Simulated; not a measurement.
# 1T-ZrSeTe monolayer in a perpendicular field, part 2 of 2

Aim: how the 1T-ZrSeTe monolayer screens a field along its normal, and what the field does to its bands. A positive field points along +c.

Plane-wave DFT, PBE-D3(BJ), built-in PAW.

So far. Step 2 (Relaxation): The lattice constant a goes from 3.885 to 3.827 Å.

## 3. Atoms held, field 0

A sawtooth potential applies the field, turning back in the middle of the vacuum. With the dipole correction the typed value is the field outside the slab. The induced dipole is small, so the SCF threshold is tight.

The cell differs from the one that the last finished run ended in (c 38.222 → 21.408 Å).

Input file input.yaml:

```yaml
crystal:
  lattice:
    - [3.8268041942, 0.0, 0.0]
    - [-1.9134020971, 3.3141096475, 0.0]
    - [0.0, 0.0, 21.4082609162]
  atoms:
    - { symbol: Te, position: [0.6666666667, 0.3333333333, 0.4203984637] }
    - { symbol: Zr, position: [0.0, 0.0, 0.5093499657] }
    - { symbol: Se, position: [0.3333333333, 0.6666666667, 0.5796015363] }
kpoints:
  mp_grid: { grid: [12, 12, 1] }
  band_path:
    path: [[0, 0, 0], [0.5, 0, 0], [0.33333333, 0.33333333, 0], [0, 0, 0]]
    npoints: 16
hamiltonian:
  xc: pbe
  dispersion: d3bj
scf:
  occupations: { method: fermi_dirac, width: 0.02585 }
  convergence: { dr2_threshold: 1.0e-10 }
efield:
  axis: 3
  dipole_correction: true
  ramp_position: 0.97
  ramp_width: 0.06
  amplitude: 0
output:
  dos: { projected: true, e_range: [-6, 5] }
  write_potential: true
  write_density: true
  volumetric_format: npy
  elf: true
```

The run is started by

```bash
> dft run input.yaml --threads 2 --pin off --max-ram 3072MiB --backend cpu --events-out ev --progress --plain --runs-dir out
```

Numbers of over 12 decimals in the logs are rounded to 6 here.

Log:

```text
[...]
Crystal: 3 atoms, lattice volume = 271.509 Å³
Basis set: ecut = 420 eV, 5327 PW (Γ)
Bands: 27, of which v1, the nominal top of the filled ones, is band 22 counted from 1 (21 counted from 0)
Symmetry: 6 space group operations
[...]
k-points: 19 of 144 (time reversal used)
[...]
SCF iter   1: F=—  HF=-16637.133501 eV  |F-HF|=—  |Δ(HF+E_count)|=         —  Δρ=1.71e-3  dr2=8.33e-2  ethr=1.77e-3  p=-0.028 e·Å  D=-1.90e-2 V/Å  ΔV_dip=0.41 eV  dr2_dipole=2.30e-2  V_vac-E_F(+/−)=5.00/4.59 eV  ⟨swp⟩=8.6  Hψ=2499  notcnv=0
efield: sawtooth ramp at fractional position 0.9700 (set: `efield.ramp_position`, or a place that a band, a saddle search or an elastic batch's reference lends), width 0.0600; the density the first Hamiltonian is built on has a dipole p = -0.028 e·Å; the dipole correction subtracts the counter field D = -1.90e-2 V/Å, which shifts the + side's vacuum level by +0.41 eV against the − side's; the planar-averaged density in the ramp window peaks in size at 6.8e-6 e/Å³
[...]
SCF iter   2: F=—  HF=-16637.145727 eV  |F-HF|=—  |Δ(HF+E_count)|=   1.22e-2  Δρ=2.50e-3  dr2=1.77e-1  ethr=1.89e-4  p=0.026 e·Å  D=1.71e-2 V/Å  ΔV_dip=-0.37 eV  dr2_dipole=3.82e-2  V_vac-E_F(+/−)=4.88/5.24 eV  ⟨swp⟩=3.3  Hψ=927  notcnv=0  defer=11
[...]
SCF iter  10: F=-16637.125923 eV  HF=-16637.125923 eV  |F-HF|=7.28e-12  |Δ(HF+E_count)|=  2.58e-10  Δρ=9.70e-8  dr2=3.04e-11  ethr=1.00e-12  p=-0.004 e·Å  D=-2.41e-3 V/Å  ΔV_dip=0.05 eV  dr2_dipole=1.02e-13  V_vac-E_F(+/−)=4.92/4.87 eV  ⟨swp⟩=6.9  Hψ=1505  notcnv=0
SCF 1 converged in 10 iterations: F = -16637.125923 eV  dr2 = 3.04e-11
[...]
NSCF: frozen V_eff on 49 k-points
efield: sawtooth ramp at fractional position 0.9700 (kept from the solve that this one continues, or follows in the run), width 0.0600; the density the first Hamiltonian is built on has a dipole p = -0.004 e·Å; the dipole correction subtracts the counter field D = -2.41e-3 V/Å, which shifts the + side's vacuum level by +0.05 eV against the − side's; the planar-averaged density in the ramp window peaks in size at 3.9e-6 e/Å³
WARN: The output density's exchange-correlation potential varies sharply where the density is thin. Do not read a vacuum level from v_tot or v_xc, or from such a field of the output density. On a cell that repeats whose density bears no net charge and no dipole along the vacuum's axis use v_es (v_loc + v_h of the components); under efield.dipole_correction with no amplitude use v_es + v_field, which holds any externa [...]
SCF converged after 10 iterations
Free energy (F): -16637.125923 eV
[...]
Internal energy: -16637.122849 eV  (E = F + TS)
E sigma→0 (E₀):  -16637.124386 eV
Entropy (-TS):   -0.003074 eV (-1.025 meV/atom)
Fermi energy:    -0.426188 eV
Dipole field:    D = -0.002407 V/Å  (p = -0.003611 e·Å, saw-weighted, corrected)
Work function:   Φ+ = 4.9193 eV   Φ− = 4.8678 eV
Levels:          The Fermi level and band energies are counted from a zero that moves with the ramp; work functions are not
[...]
--- Band table (eV; the first three rows and the last of 19) ---
  k-point 0: bands = [... 18 lower, -3.1169, -2.1228, -0.0653, -0.0653, 0.3103, 0.3103, 0.6975, 3.4250, ... 1 higher]
  k-point 1: bands = [... 18 lower, -3.0955, -1.9300, -0.8147, -0.4591, 0.3987, 0.7157, 0.9532, 3.0893, ... 1 higher]
  k-point 2: bands = [... 18 lower, -3.0524, -2.0488, -1.5857, -0.8961, 0.2361, 1.1678, 1.2459, 2.6587, ... 1 higher]
  k-point 18: bands = [... 18 lower, -4.0350, -2.9823, -2.9271, -2.6477, 1.1484, 1.3459, 1.4359, 3.1260, ... 1 higher]
```

The job ended after 24 s (2 threads of Arm Neoverse N1, shared host; peak memory 0.58 GiB; 47 s of CPU time).

Reading the cycles: dr2 is the Hartree energy of the density residual (eV), the measure of convergence; HF is the Harris–Foulkes estimate of the energy, which meets the free energy F at convergence.

This step gave:

```
energy at zero smearing        : -16637.1244 eV
work function, upper face      : 4.919 eV
work function, lower face      : 4.868 eV
dipole along the normal        : -0.003611 e·Å
step between the vacuum levels : 0.05151 eV
```

Running mean over a fixed 2.5 Å (it still follows the layers) of the planar mean; the ramp of the sawtooth is left out. Table of electron's electrostatic potential energy less the Fermi level by z:

| z (Å) | electron's electrostatic potential energy less the Fermi level (eV) |
| --- | --- |
| 3.0 | 4.87 |
| 3.5 | 4.87 |
| 4.0 | 4.87 |
| 4.5 | 4.87 |
| 5.0 | 4.86 |
| 5.5 | 4.85 |
| 6.0 | 4.81 |
| 6.5 | 4.63 |
| 7.0 | 3.89 |
| 7.5 | 2.68 |
| 8.0 | 1.84 |
| 8.5 | 0.377 |
| 9.0 | -1.22 |
| 9.5 | -3.33 |
| 10.0 | -5.47 |
| 10.5 | -7.13 |
| 11.0 | -7.56 |
| 11.5 | -7.34 |
| 12.0 | -5.68 |
| 12.5 | -2.62 |
| 13.0 | -0.123 |
| 13.5 | 1.79 |
| 14.0 | 3.34 |
| 14.5 | 4.46 |
| 15.0 | 4.82 |
| 15.5 | 4.90 |
| 16.0 | 4.91 |
| 16.5 | 4.92 |
| 17.0 | 4.92 |
| 17.5 | 4.92 |
| 18.0 | 4.92 |

The density of states has structure finer than the step of the table below, so its rows give means over 0.25 eV, whole bins alone (the curve runs from -6 to 1.99 eV). Peaks (eV: height): -3.680: 8.73, -3.550: 9.52, -3.020: 12.1, -2.910: 10.1, -2.770: 16.3, -2.660: 12.0, -1.860: 10.9.

Table of density of states by energy, zero at the Fermi level; means over each step:

| energy (eV) | density of states (states/eV a cell) |
| --- | --- |
| -5.00 | 0 |
| -4.75 | 0.871 |
| -4.50 | 1.41 |
| -4.25 | 2.77 |
| -4.00 | 2.75 |
| -3.75 | 3.87 |
| -3.50 | 3.23 |
| -3.25 | 1.10 |
| -3.00 | 5.60 |
| -2.75 | 7.22 |
| -2.50 | 1.97 |
| -2.25 | 1.33 |
| -2.00 | 2.72 |
| -1.75 | 3.49 |
| -1.50 | 3.01 |
| -1.25 | 2.76 |
| -1.00 | 1.94 |
| -0.75 | 0.905 |
| -0.50 | 0.570 |
| -0.25 | 0.358 |
| 0.00 | 0.542 |
| 0.25 | 1.31 |
| 0.50 | 1.64 |
| 0.75 | 2.91 |
| 1.00 | 1.14 |
| 1.25 | 1.19 |
| 1.50 | 2.28 |
| 1.75 | 3.47 |

Projected DOS per atom over height of the atomic layer and energy from the Fermi level. Layers: Te Zr Se from below.

Ten even steps from '0' (0.00 states/eV) to '9' (2.47 states/eV), each cell a mean:
```
291
151
030
181
040
010
000
110
511
613
713
311
458
469
012
637
235
124
011
000
000
000
```
Columns: height of the atomic layer (Å) from 9 to 12.4 (not evenly spaced); rows upwards: energy from the Fermi level (eV) from -5.96 to 1.96.

The electronic bands at the labelled points (eV, zero at the Fermi level):

| point | band 19 | band 20 | band 21 | band 22 | band 23 | band 24 | band 25 | band 26 |
| --- | --- | --- | --- | --- | --- | --- | --- | --- |
| Γ | -2.69 | -1.70 | 0.36 | 0.36 | 0.74 | 0.74 | 1.12 | 3.85 |
| halfway | -2.61 | -2.61 | -1.27 | -0.76 | 0.39 | 1.87 | 1.88 | 3.22 |
| M | -2.93 | -2.74 | -1.87 | -0.92 | -0.01 | 2.22 | 2.56 | 4.09 |
| halfway | -2.97 | -2.73 | -2.14 | -1.90 | 0.80 | 2.15 | 2.25 | 3.43 |
| K | -3.61 | -2.56 | -2.50 | -2.22 | 1.57 | 1.77 | 1.86 | 3.55 |
| halfway | -3.01 | -2.49 | -1.62 | -1.18 | 0.85 | 1.43 | 2.29 | 3.15 |
| Γ | -2.69 | -1.70 | 0.36 | 0.36 | 0.74 | 0.74 | 1.12 | 3.85 |

ELF in the ca plane at fractional y = 0.000, with atoms of Zr within 0.2 Å of it. It is the smooth field of the valence electrons, not physical close to the nuclei.

Ten even steps from '0' (0.00) to '9' (0.79), each cell a mean:
```
00000000000001121288597101000000000000000000
00000000000013443259984133210000000000000000
00000000001356777422323577531000000000000000
00000000024688778741136899863100000000000000
00000000135798777863358999874200000000000000
00000000125788777852247999874200000000000000
00000000013577788631124788752100000000000000
00000000000234665336752355320000000000000000
00000000000011232279996111100000000000000000
00000000000000111296288100000000000000000000
```
Columns run along c (16.0 Å, from fractional 0.17 to 0.92 of the cell), rows up along a (3.8 Å). Atoms in or near the plane, at fractional coordinates: Zr at (0.51, 0.00).

Valence density in the ca plane at fractional y = 0.000, with atoms of Zr within 0.2 Å of it. It is the smooth field of the valence electrons, not physical close to the nuclei.

Ten steps, logarithmic in the rise over the least value, from '0' (0.0 e/Å³) to '9' (3.9 e/Å³), each cell a mean:
```
00000000000000000112235899974211000000000000
00000000000000000122334688753321000000000000
00000000000000001233444455444332100000000000
00000000000000011344444333344443100000000000
00000000000000012345544333345543210000000000
00000000000000012345544333344443210000000000
00000000000000001234444334444432100000000000
00000000000000001123334567643321100000000000
00000000000000000112335899963221000000000000
00000000000000000112235999974211000000000000
```
Columns run along c (16.0 Å, from fractional 0.09 to 0.84 of the cell), rows up along a (3.8 Å). Atoms in or near the plane, at fractional coordinates: Zr at (0.51, 0.00).

Electrostatic potential energy in the ca plane at fractional y = 0.000, with atoms of Zr within 0.2 Å of it. With pseudopotentials it is smooth inside the atoms' cores, unlike the true potential.

Values in eV, 6 rows by 16 columns, each cell a mean:
```
  4   4   4   4   4   2 -17 -33 -11   3   4   4   4   4   4   4
  4   4   4   4   3   0  -4 -13  -3   2   4   4   4   4   4   4
  4   4   4   4   1  -6  -1   0  -2   0   4   4   4   4   4   4
  4   4   4   4   1  -4  -1  -2  -1   1   4   4   4   4   4   4
  4   4   4   4   3   1  -8 -22  -5   3   4   4   4   4   4   4
  4   4   4   4   4   2 -19 -34 -14   3   4   4   4   4   4   4
```
Columns run along c (16.0 Å, from fractional 0.17 to 0.92 of the cell; values clipped at the 3rd and 97th percentile), rows up along a (3.8 Å). Atoms in or near the plane, at fractional coordinates: Zr at (0.51, 0.00).

The work function of the upper face is 4.92 eV.

## 4. Single point, field 0.1 V/Å

input.yaml: that of step 3 with these lines changed.

```diff
@@ -25,5 +25,4 @@
   ramp_width: 0.06
-  amplitude: 0
+  amplitude: 0.1
 output:
-  dos: { projected: true, e_range: [-6, 5] }
   write_potential: true
@@ -31,2 +30 @@
   volumetric_format: npy
-  elf: true
```

Log:

```text
[...]
Crystal: 3 atoms, lattice volume = 271.509 Å³
Basis set: ecut = 420 eV, 5327 PW (Γ)
Bands: 27, of which v1, the nominal top of the filled ones, is band 22 counted from 1 (21 counted from 0)
Symmetry: 6 space group operations
[...]
k-points: 19 of 144 (time reversal used)
[...]
k-point 0: bands = [... 18 lower, -3.1229, -2.1378, -0.0763, -0.0763, 0.3011, 0.3011, 0.6936, 3.3579, ... 1 higher]
  k-point 1: bands = [... 18 lower, -3.1013, -1.9446, -0.8259, -0.4700, 0.3905, 0.7061, 0.9479, 3.0869, ... 1 higher]
  k-point 2: bands = [... 18 lower, -3.0578, -2.0601, -1.6011, -0.9075, 0.2286, 1.1580, 1.2371, 2.6572, ... 1 higher]
  k-point 18: bands = [... 18 lower, -4.0485, -2.9810, -2.9369, -2.6684, 1.1398, 1.3345, 1.4237, 3.1146, ... 1 higher]
[key lines of the parts left out:]
SCF converged after 11 iterations
Free energy (F): -16637.127564 eV
Fermi energy:    -0.434066 eV
Dipole field:    D = 0.024295 V/Å  (p = 0.036454 e·Å, saw-weighted, corrected)
```

Elapsed: 25 s, on 2 threads; peak memory 0.54 GiB.

The dipole is 0.0365 e·Å, 0.0401 e·Å from its value without field.

## 5. Single point, field -0.1 V/Å

input.yaml: that of step 4 with these lines changed.

```diff
@@ -25,3 +25,3 @@
   ramp_width: 0.06
-  amplitude: 0.1
+  amplitude: -0.1
 output:
```

Log:

```text
[...]
Crystal: 3 atoms, lattice volume = 271.509 Å³
Basis set: ecut = 420 eV, 5327 PW (Γ)
Bands: 27, of which v1, the nominal top of the filled ones, is band 22 counted from 1 (21 counted from 0)
Symmetry: 6 space group operations
[...]
k-points: 19 of 144 (time reversal used)
[...]
k-point 0: bands = [... 18 lower, -3.1119, -2.1089, -0.0552, -0.0552, 0.3185, 0.3185, 0.7002, 3.4305, ... 1 higher]
  k-point 1: bands = [... 18 lower, -3.0906, -1.9165, -0.8045, -0.4492, 0.4059, 0.7244, 0.9570, 3.0877, ... 1 higher]
  k-point 2: bands = [... 18 lower, -3.0480, -2.0385, -1.5714, -0.8856, 0.2425, 1.1766, 1.2532, 2.6574, ... 1 higher]
  k-point 18: bands = [... 18 lower, -4.0225, -2.9845, -2.9181, -2.6280, 1.1560, 1.3563, 1.4472, 3.1363, ... 1 higher]
[key lines of the parts left out:]
SCF converged after 11 iterations
Free energy (F): -16637.128286 eV
Fermi energy:    -0.419187 eV
Dipole field:    D = -0.029092 V/Å  (p = -0.043652 e·Å, saw-weighted, corrected)
```

Elapsed: 25 s, on 2 threads; peak memory 0.54 GiB; 50 s of CPU time.

The dipole is -0.0437 e·Å, -0.0400 e·Å from its value without field.

## 6. Response, atoms held

This step: plane-wave DFT, PBE-D3(BJ), built-in PAW; response to a field along the normal, atoms held.

The dipoles give the slope, and the difference of two potentials shows where the field is screened.

Numbers from this step:

* equivalent conductor thickness p/(ε₀AE): 5.715 Å
* distance between the outer atoms: 3.408 Å

Dipole of the cell against applied field:

| applied field (V/Å) | dipole of the cell (e·Å) |
| --- | --- |
| -0.1000 | -0.0437 |
| 0.0000 | -0.00361 |
| 0.1000 | 0.0365 |

Local field over the applied field, running mean. From the potentials at -0.1 and 0.1 V/Å; running mean over 2.5 Å. The local field over applied field by z:

| z (Å) | local field over applied field |
| --- | --- |
| 4.01 | 0.999 |
| 4.31 | 0.998 |
| 4.76 | 0.996 |
| 5.05 | 0.992 |
| 5.50 | 0.979 |
| 5.80 | 0.963 |
| 6.24 | 0.916 |
| 6.54 | 0.863 |
| 6.84 | 0.789 |
| 7.28 | 0.648 |
| 7.58 | 0.545 |
| 8.03 | 0.388 |
| 8.33 | 0.287 |
| 8.77 | 0.154 |
| 9.07 | 0.0906 |
| 9.37 | 0.0543 |
| 9.81 | 0.0344 |
| 10.11 | 0.0295 |
| 10.56 | 0.0269 |
| 10.85 | 0.0312 |
| 11.30 | 0.0476 |
| 11.60 | 0.0615 |
| 12.04 | 0.0977 |
| 12.34 | 0.147 |
| 12.64 | 0.221 |
| 13.08 | 0.363 |
| 13.38 | 0.468 |
| 13.83 | 0.626 |
| 14.12 | 0.728 |
| 14.57 | 0.855 |
| 14.87 | 0.914 |
| 15.16 | 0.951 |
| 15.61 | 0.981 |
| 15.91 | 0.990 |
| 16.35 | 0.996 |
| 16.65 | 0.998 |
| 17.10 | 0.999 |
| 17.39 | 1.000 |

Electrons, planar mean, per unit field. Table of induced electron density by z:

z (Å), induced electron density (e/Å³ per V/Å) and a bar from the least value:
```
      4.5    0.00001 ################
      5.0    0.00003 ################
      5.5    0.00010 ################
      6.0    0.00027 #################
      6.5    0.00068 ###################
      7.0    0.00160 #######################
      7.5    0.00298 #############################
      8.0    0.00318 ##############################
      8.5    0.00123 #####################
      9.0    0.00070 ###################
      9.5    0.00057 ##################
     10.0   -0.00044 ##############
     10.5   -0.00077 #############
     11.0    0.00035 #################
     11.5    0.00035 #################
     12.0   -0.00052 ##############
     12.5   -0.00064 #############
     13.0   -0.00260 ####
     13.5   -0.00360 
     14.0   -0.00212 #######
     14.5   -0.00089 ############
     15.0   -0.00032 ##############
     15.5   -0.00011 ###############
     16.0   -0.00004 ################
     16.5   -0.00001 ################
     17.0    0.00000 ################
```

By hand: between -0.1 and 0.1 V/Å the dipole changes by 0.08011 e·Å, a slope of 0.4005 e·Å²/V. A perfect conductor of thickness t has p = ε₀AEt, so t = 180.95 × 0.4005 / 12.682 = 5.71 Å (e/ε₀ = 180.95 V·Å, A in Å²).

The induced dipole is that of a conductor 5.71 Å thick.

## 7. Results

```yaml
gap_without_field: none
work_function_upper_face: 4.92 eV
step_between_the_vacuum_levels: 0.0515 eV
equivalent_conductor_thickness_atoms_held: 5.71 Å
```

**Reading.** The induced dipole equals that of a perfect conductor 5.71 Å thick, while the outer atoms lie 3.41 Å apart. The two faces differ: the vacuum level above lies 0.05 eV higher than the one below. There is no gap over 0.03 eV, with or without the field. The main runs have no spin polarisation; a magnetic state could lie lower and would change these results. Spin-orbit coupling is left out, which matters for the bands of elements this heavy.

[Logs are printed without paths, hosts, clocks, repeated set-up lines and the standing remarks that a program may print on its own settings, such as how far it seeks lower states.]

[Hosts, paths, dates, database ids (printed as entryN), source tags and the programs' standing remarks are cut or masked in the printed files.]

[Maps of the electrostatic potential energy from the program leave out the sawtooth potential of an applied field or a dipole correction, so their vacuum need not be flat; planar profiles and work functions include it.]

[The density of states shown here was stored with 400 of the rows of the run's finer table, so its peaks can read low, often by over a quarter, or be missed, and its means over a window can be off by a tenth or more.]
